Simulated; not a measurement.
# From contact to tunnelling in a linear Nb chain, part 2 of 4

Aim: how does the conductance of a linear Nb chain fall as one bond is opened?

DFT PBE, plane waves, PAW; relaxation of a chain's period (the session's first sound run).

So far. Step 2 (The relaxed wire): The cell's length comes to 2.300 Å with no moment. That is -25 % against the start, more than a small adjustment.

## (3) The perfect wire

This step: DFT PBE, plane waves, PAW; channels and complex bands of a perfect chain.

At the relaxed period the Bloch states of the perfect chain are found at each energy: those that move forward count the open channels, and those that decay describe how a disturbance dies away inside the wire itself. An energy step of 0.035 eV is under the 0.039 eV that the program asks for its thermal average at 300 K.

input.yaml

```yaml
crystal:
  lattice:
    - [7.5, 0.0, 0.0]
    - [0.0, 7.5, 0.0]
    - [0.0, 0.0, 2.2997943939]
  atoms:
    - { symbol: Nb, position: [0.5, 0.5, 0.0] }
kpoints:
  mp_grid: { grid: [1, 1, 35] }
scf:
  occupations: { method: fermi_dirac, width: 0.05 }
hamiltonian:
  xc: pbe
output:
  transmission:
    e_range: [-2, 2]
    de: 0.035
    kmesh: [1, 1]
    reduced_basis: true
    leads: [[0, 0]]
```

On the command line:

```sh
$ dft run input.yaml --threads 4 --pin off --max-ram 8192MiB --backend cpu --events-out ev --progress --plain --runs-dir out
```

Numbers of over 12 decimals in the logs are rounded to 6 here.

The log of the run:

```text
[...]
Crystal: 1 atoms, lattice volume = 129.363 Å³
Basis set: ecut = 420 eV, 2527 PW (Γ)
Bands: 11, of which v1, the nominal top of the filled ones, is band 7 counted from 1 (6 counted from 0)
Symmetry: 16 space group operations
[...]
k-points: 18 of 35
[...]
SCF iter   1: F=—  HF=-4547.954100 eV  |F-HF|=—  |Δ(HF+E_count)|=         —  Δρ=7.67e-3  dr2=9.90e-2  ethr=1.77e-3  ⟨swp⟩=6.4  Hψ=1249  notcnv=0
[...]
SCF iter   7: F=-4547.950668 eV  HF=-4547.950668 eV  |F-HF|=5.01e-9  |Δ(HF+E_count)|=   1.48e-7  Δρ=1.62e-6  dr2=2.95e-9  ethr=7.69e-10  ⟨swp⟩=4.9  Hψ=797  notcnv=0
SCF 1 converged in 7 iterations: F = -4547.950668 eV  dr2 = 2.95e-9
[...]
transmission: 3 of 18 steps passed
transmission: 6 of 18 steps passed
[...]
transmission: 18 of 18 steps passed
SCF converged after 7 iterations
Free energy (F): -4547.950668 eV
[...]
Internal energy: -4547.934961 eV  (E = F + TS)
E sigma→0 (E₀):  -4547.942814 eV
Entropy (-TS):   -0.015707 eV (-15.707 meV/atom)
Fermi energy:    -0.999406 eV
[...]
--- Band table (eV; the first three rows and the last of 18) ---
  k-point 0: bands = [... 3 lower, -29.4560, -4.2029, -2.4987, -1.4541, -1.4064, 1.0347, 1.0347, 3.0147]
  k-point 1: bands = [... 3 lower, -29.5017, -4.1160, -2.4772, -1.4386, -1.3911, 1.0251, 1.0251, 3.0376]
  k-point 2: bands = [... 3 lower, -29.6363, -3.8586, -2.4127, -1.3923, -1.3456, 0.9897, 0.9897, 3.1061]
  k-point 17: bands = [... 3 lower, -31.4933, -3.7359, -3.7359, 1.0767, 1.0829, 2.4012, 4.8206, 8.1234]
--- Transmission ---
  basis      : 497 plane waves across, 3 finite elements along
  points     : 1, standing for a mesh of 1 x 1
  filling    : by the input's occupations and mesh, since the crystals that have channels conduct as metals do. If one of these is a semiconductor, that mesh has misplaced its level
  energies   : 115 from -2.000000 to 1.990000 eV about the Fermi level, 0.035000 eV apart; the leads are filled to 0.000000 eV, and channels, transmission and decay are at -0.005000 eV
  crystal 0  : Nb1, at the sites [0, 0], period 2.2998 Å: whole cells are its period
    offset         : up to 0.0000 Å between an atom of the period and one for which it stands
    filled         : 9.5 meV over the level at which it is neutral
    channels       : 6.000000e0 a spin
    conductance    : 8.2646e14 S/m² at 300 K; may be off by some 0.0 % by where its bands' edges are placed, 0.0 % from the distance to neutral
```

Run time: 8 s. Hardware: 4 threads of Arm Neoverse V2, shared host; peak memory 0.44 GiB.

Numbers from this step:

| Property | Result |
| --- | --- |
| energy at zero smearing | -4547.9428 eV |
| channels at the energy nearest the Fermi level, one spin | 6 |
| conductance of the lead as this run defines it | 6.000 G₀ |
| band gap | 0 eV |

Table of open channels of the lead, one spin by energy, zero at the Fermi level:

energy (eV), open channels of the lead, one spin and a bar from the least value:
```
    -2.00       3.00 
    -1.90       3.00 
    -1.79       3.00 
    -1.69       3.00 
    -1.58       3.00 
    -1.48       4.00 ##########
    -1.37       4.00 ##########
    -1.23       4.00 ##########
    -1.12       4.00 ##########
    -1.02       4.00 ##########
    -0.92       4.00 ##########
    -0.81       4.00 ##########
    -0.70       4.00 ##########
    -0.60       4.00 ##########
    -0.49       4.00 ##########
    -0.39       6.00 ##############################
    -0.28       6.00 ##############################
    -0.18       6.00 ##############################
    -0.07       6.00 ##############################
    -0.01       6.00 ##############################
     0.07       6.00 ##############################
     0.17       6.00 ##############################
     0.28       6.00 ##############################
     0.38       6.00 ##############################
     0.48       6.00 ##############################
     0.59       6.00 ##############################
     0.69       6.00 ##############################
     0.80       6.00 ##############################
     0.91       6.00 ##############################
     1.01       6.00 ##############################
     1.11       6.00 ##############################
     1.22       6.00 ##############################
     1.36       6.00 ##############################
     1.47       6.00 ##############################
     1.57       6.00 ##############################
     1.68       6.00 ##############################
     1.78       6.00 ##############################
     1.89       6.00 ##############################
     1.99       6.00 ##############################
```

The slowest values at each energy, most degenerate partners merged, listed up to 1.5 1/Å. Im kz of the slowest decaying states against energy, zero at the Fermi level:

| energy (eV) | decay 1 (Å⁻¹) | decay 2 (Å⁻¹) | decay 3 (Å⁻¹) | decay 4 (Å⁻¹) |
| --- | --- | --- | --- | --- |
| -2.0000 | 0.377 | 0.749 | 0.765 | 1.16 |
| -1.7550 | 0.270 | 0.690 | 0.707 | 1.13 |
| -1.5100 | 0.0552 | 0.625 | 0.643 | 1.10 |
| -1.2650 | 0.551 | 0.571 | 1.07 | 1.19 |
| -0.9850 | 0.449 | 0.472 | 1.04 | 1.16 |
| -0.7400 | 0.332 | 0.361 | 1.00 | 1.13 |
| -0.4950 | 0.126 | 0.187 | 0.968 | 1.10 |
| -0.2500 | 0.932 | 1.07 | 1.22 | 1.38 |
| -0.0050 | 0.894 | 1.04 | 1.19 | 1.35 |
| 0.2400 | 0.854 | 1.00 | 1.16 | 1.33 |
| 0.4850 | 0.812 | 0.972 | 1.13 | 1.31 |
| 0.7650 | 0.760 | 0.932 | 1.10 | 1.28 |
| 1.0100 | 0.71 | 0.897 | 1.07 | 1.25 |
| 1.2550 | 0.655 | 0.859 | 1.03 | 1.23 |
| 1.5000 | 0.590 | 0.820 | 1.000 | 1.20 |
| 1.7450 | 0.511 | 0.779 | 0.965 | 1.17 |

By hand: the program gives 8.2646 × 10^14 S/m² over the cell's cross-section of 56.25 Å² = 5.625 × 10^-19 m², so one cell conducts 4.649 × 10^-4 S. Divided by G0 = 2e²/h = 7.748 × 10^-5 S this is 6.00 G0, a resistance of 2.15 kΩ.

At the computed energy nearest the Fermi level there are 6 channels a spin, and the thermal average gives 6.00 G₀.

## (4) Transmission, stretch of the bond -0.2 Å, k-mesh 1×1×5

This step: DFT PBE, plane waves, PAW; transmission of a junction in a chain.

System of this step: linear Nb chain. The cell holds 12 atoms: 12 Nb. Its edges and angles: a = 7.500 Å, b = 7.500 Å, c = 27.398 Å, α = 90.0°, β = 90.0°, γ = 90.0°. Vacuum lies along a and b. The structure's axis is c.

The cell is now read as a scatterer between two semi-infinite leads, named by two sites one period apart. The scattering states in its self-consistent potential are matched to the leads' states at each energy. One point across is taken, as for a wire in vacuum.

input.yaml

```yaml
crystal:
  lattice:
    - [7.5, 0.0, 0.0]
    - [0.0, 7.5, 0.0]
    - [0.0, 0.0, 27.3975327274]
  atoms:
    - { symbol: Nb, position: [0.5, 0.5, 0.0] }
    - { symbol: Nb, position: [0.5, 0.5, 0.083941661] }
    - { symbol: Nb, position: [0.5, 0.5, 0.167883321] }
    - { symbol: Nb, position: [0.5, 0.5, 0.251824982] }
    - { symbol: Nb, position: [0.5, 0.5, 0.335766642] }
    - { symbol: Nb, position: [0.5, 0.5, 0.419708303] }
    - { symbol: Nb, position: [0.5, 0.5, 0.496350036] }
    - { symbol: Nb, position: [0.5, 0.5, 0.580291697] }
    - { symbol: Nb, position: [0.5, 0.5, 0.664233358] }
    - { symbol: Nb, position: [0.5, 0.5, 0.748175018] }
    - { symbol: Nb, position: [0.5, 0.5, 0.832116679] }
    - { symbol: Nb, position: [0.5, 0.5, 0.916058339] }
kpoints:
  mp_grid: { grid: [1, 1, 5] }
scf:
  occupations: { method: fermi_dirac, width: 0.05 }
hamiltonian:
  xc: pbe
output:
  transmission:
    e_range: [-2, 2]
    de: 0.035
    kmesh: [1, 1]
    reduced_basis: true
    leads: [[11, 0]]
  dos: { projected: true, e_range: [-4, 3] }
  write_potential: true
  write_density: true
  volumetric_format: npy
```

The log of the run:

```text
[...]
Crystal: 12 atoms, lattice volume = 1541.111 Å³
Basis set: ecut = 420 eV, 30211 PW (Γ)
Bands: 94, of which v1, the nominal top of the filled ones, is band 78 counted from 1 (77 counted from 0)
Symmetry: 16 space group operations
[...]
k-points: 3 of 5
[...]
SCF iter   1: F=—  HF=-54575.239626 eV  |F-HF|=—  |Δ(HF+E_count)|=         —  Δρ=8.34e-3  dr2=1.61e0  ethr=1.77e-3  ⟨swp⟩=7.3  Hψ=1092  notcnv=0
[...]
SCF iter  10: F=-54575.115383 eV  HF=-54575.115383 eV  |F-HF|=2.26e-8  |Δ(HF+E_count)|=   1.51e-7  Δρ=1.20e-6  dr2=5.87e-8  ethr=6.41e-11  ⟨swp⟩=8.0  Hψ=772  notcnv=0
SCF 1 converged in 10 iterations: F = -54575.115383 eV  dr2 = 5.87e-8
[...]
transmission: 34 of 204 steps passed
transmission: 68 of 204 steps passed
[...]
transmission: 204 of 204 steps passed
WARN: The output density's exchange-correlation potential varies sharply where the density is thin. Do not read a vacuum level from v_tot or v_xc, or from such a field of the output density. On a cell that repeats whose density bears no net charge and no dipole along the vacuum's axis use v_es (v_loc + v_h of the components); under efield.dipole_correction with no amplitude use v_es + v_field, which holds any externa [...]
SCF converged after 10 iterations
Free energy (F): -54575.115383 eV
[...]
Internal energy: -54574.888951 eV  (E = F + TS)
E sigma→0 (E₀):  -54575.002167 eV
Entropy (-TS):   -0.226433 eV (-18.869 meV/atom)
Fermi energy:    -0.982622 eV
[...]
--- Band table (eV) ---
  k-point 0: bands = [... 74 lower, -1.2451, -1.2451, -1.1473, -1.1473, -0.9535, -0.9234, -0.9183, -0.9144, ... 12 higher]
  k-point 1: bands = [... 74 lower, -1.2194, -1.1135, -1.0340, -0.9934, -0.8954, -0.8954, -0.8653, -0.8348, ... 12 higher]
  k-point 2: bands = [... 74 lower, -1.1997, -1.1568, -1.1177, -1.0755, -0.7279, -0.6925, -0.6073, -0.6073, ... 12 higher]
--- Transmission ---
  basis      : 497 plane waves across, 34 finite elements along
  points     : 1, standing for a mesh of 1 x 1
[...]
crystal 0  : Nb1, at the sites [11, 0], period 2.2998 Å, over 27.60 Å; its Hamiltonian steps by up to 2.0 meV
[...]
filled         : 5.0 meV over the level at which it is neutral
    channels       : 6.000000e0 a spin
[...]
junction   : crystal 0 to crystal 0, -0.45 to 24.65 Å
    transmission   : 5.734396e0 a spin
    error estimate : 1.350660e-3 a spin from the reduction of the transverse basis, at the most 4.327621e-3 at 1.955000 eV
    conductance    : 7.8929e14 S/m² at 300 K (7.8925e14 on every other energy)
    error estimate : 0.0 % from the energy spacing and 0.0 % from band edges of the leads and from resonances (wavevectors taken as independent; lower de), 0.0 % from the reduction of the transverse basis, 0.0 % from the steps of its leads' Hamiltonians or their offsets (lay more layers), 0.0 % from the distance to neutral
    resistance     : 5.7008e-5 Ω µm² beyond half of each lead's own
```

It took 41 s on 4 threads; peak memory 2.3 GiB.

This step gave:

```yaml
energy_at_zero_smearing: -54575.0022 eV
transmission_at_the_energy_nearest_the_fermi_level_one_spin: 5.734
step_of_the_lead_s_hamiltonian: 2 meV
conductance_of_the_junction: 5.730 G₀
```

Table of transmission, one spin by energy, zero at the Fermi level:

energy (eV), transmission, one spin and a bar from the least value:
```
   -2.000       2.70 #######
   -1.895       2.73 #######
   -1.790       2.75 #######
   -1.685       2.74 #######
   -1.615       2.70 #######
   -1.510       1.85 
   -1.405       3.45 ############
   -1.300       3.56 #############
   -1.195       3.63 ##############
   -1.090       3.67 ##############
   -0.985       3.70 ##############
   -0.915       3.72 ##############
   -0.810       3.74 ###############
   -0.705       3.75 ###############
   -0.600       3.77 ###############
   -0.495       3.78 ###############
   -0.390       4.96 ########################
   -0.285       5.51 ############################
   -0.215       5.62 #############################
   -0.110       5.71 ##############################
   -0.005       5.73 ##############################
    0.100       5.71 ##############################
    0.205       5.68 ##############################
    0.310       5.64 #############################
    0.415       5.62 #############################
    0.485       5.61 #############################
    0.590       5.58 #############################
    0.695       5.55 #############################
    0.800       5.51 ############################
    0.905       5.45 ############################
    1.010       5.40 ###########################
    1.115       5.34 ###########################
    1.185       5.30 ###########################
    1.290       5.25 ##########################
    1.395       5.20 ##########################
    1.500       5.16 ##########################
    1.605       5.11 #########################
    1.710       5.05 #########################
    1.815       4.95 ########################
    1.885       4.83 #######################
```

The open channels of the lead, one spin by energy, zero at the Fermi level:

| energy (eV) | open channels of the lead, one spin |
| --- | --- |
| -2.000 | 3 |
| -1.895 | 3 |
| -1.790 | 3 |
| -1.685 | 3 |
| -1.615 | 3 |
| -1.510 | 3 |
| -1.405 | 4 |
| -1.300 | 4 |
| -1.195 | 4 |
| -1.090 | 4 |
| -0.985 | 4 |
| -0.915 | 4 |
| -0.810 | 4 |
| -0.705 | 4 |
| -0.600 | 4 |
| -0.495 | 4 |
| -0.390 | 6 |
| -0.285 | 6 |
| -0.215 | 6 |
| -0.110 | 6 |
| -0.005 | 6 |
| 0.100 | 6 |
| 0.205 | 6 |
| 0.310 | 6 |
| 0.415 | 6 |
| 0.485 | 6 |
| 0.590 | 6 |
| 0.695 | 6 |
| 0.800 | 6 |
| 0.905 | 6 |
| 1.010 | 6 |
| 1.115 | 6 |
| 1.185 | 6 |
| 1.290 | 6 |
| 1.395 | 6 |
| 1.500 | 6 |
| 1.605 | 6 |
| 1.710 | 6 |
| 1.815 | 6 |
| 1.885 | 6 |

Projected DOS an atom over height of the atomic layer and energy from the Fermi level. Layers: Nb Nb Nb Nb Nb Nb Nb Nb Nb Nb Nb Nb (hydrogen named only where alone); broadened by a Gaussian of 0.15 eV, since few k-points sample the long cell.

Ten even steps from '_' (0.00 states/eV) to '@' (3.24 states/eV), each cell a mean:
```
::::..::::....::::..::::
==**--++**----**++--**==
++**++++**====**++++**++
++++**++**====**++**++++
**++**++##====##++**++**
##########++++##########
%%%%@@%%%%****%%%%@@%%%%
@@@@@@%%@@@@@@@@%%@@@@@@
++++++++********++++++++
--------==::::==--------
====--====----====--====
++++==++++====++++==++++
------==--------==------
--::::--::::::::--::::--
::::----::....::----::::
--==++==::::::::==++==--
**++==----====----==++**
----::--++%%%%++--::----
......::::====::::......
________________________
________________________
________________________
```
Columns: height of the atomic layer (Å) from 4.6e-9 to 25.1; rows upwards: energy from the Fermi level (eV) from -3.98 to 1.47.

By hand: the program gives 7.8929 × 10^14 S/m² over the cell's cross-section of 56.25 Å² = 5.625 × 10^-19 m², so one cell conducts 4.440 × 10^-4 S. Divided by G0 = 2e²/h = 7.748 × 10^-5 S this is 5.73 G0, a resistance of 2.25 kΩ.

The conductance is 5.73 G₀, with 6 channels a spin open in the lead. The lead's Hamiltonian steps by 2.0 meV, which the program lets pass, though it counts in the error estimate.

(Part 2 of 4 ends here.)

[Logs are printed without paths, hosts, clocks, repeated set-up lines and the standing remarks that a program may print on its own settings, such as how far it seeks lower states.]

[Hosts, paths, dates, database ids (printed as entryN), source tags and the programs' standing remarks are cut or masked in the printed files.]
